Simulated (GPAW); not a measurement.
Entries from a set of simulations; values are calculated unless marked as measured.

```xyz
5
Lattice="2.964 0.000 0.000 -1.482 2.567 0.000 0.000 0.000 20.477" Properties=species:S:1:pos:R:3 subject="Ti2NO2 MXene monolayer: work function by functional and basis" method="GPAW, PAW setups; slab in vacuum (and 2 further levels or steps)" program="GPAW 26.7.0" settings_of_one_run="mode pw, cutoff 500 eV, PBE, k mesh (12, 12), fermi-dirac smearing, smearing width 0.05 eV, nbands 160, dipole on, probe 5.8 Å, vac 8 Å" cost="9 runs, 27 min in all on 1 thread of Arm Neoverse V1, shared host (the runs of this entry)" notes="This run has no spin polarisation, although Ti can carry a moment. The cell holds an odd number of electrons, so without spin polarisation it must come out metallic and without a moment, whatever its true state. The layer’s cell and atoms come from the relaxation; spin-orbit coupling and temperature are left out." work_function_both_faces="5.83 eV" dipole_along_the_normal="-1.8e-4 e Å"
O     0.000    1.711    8.000
Ti    1.482    0.856    8.965
N     0.000    0.000   10.239
Ti    0.000    1.711   11.513
O     1.482    0.856   12.477
```

[Logs are printed without paths, hosts, clocks, repeated set-up lines and the standing remarks that a program may print on its own settings, such as how far it seeks lower states.]

[Hosts, paths, dates, database ids (printed as entryN), source tags and the programs' standing remarks are cut or masked in the printed files.]
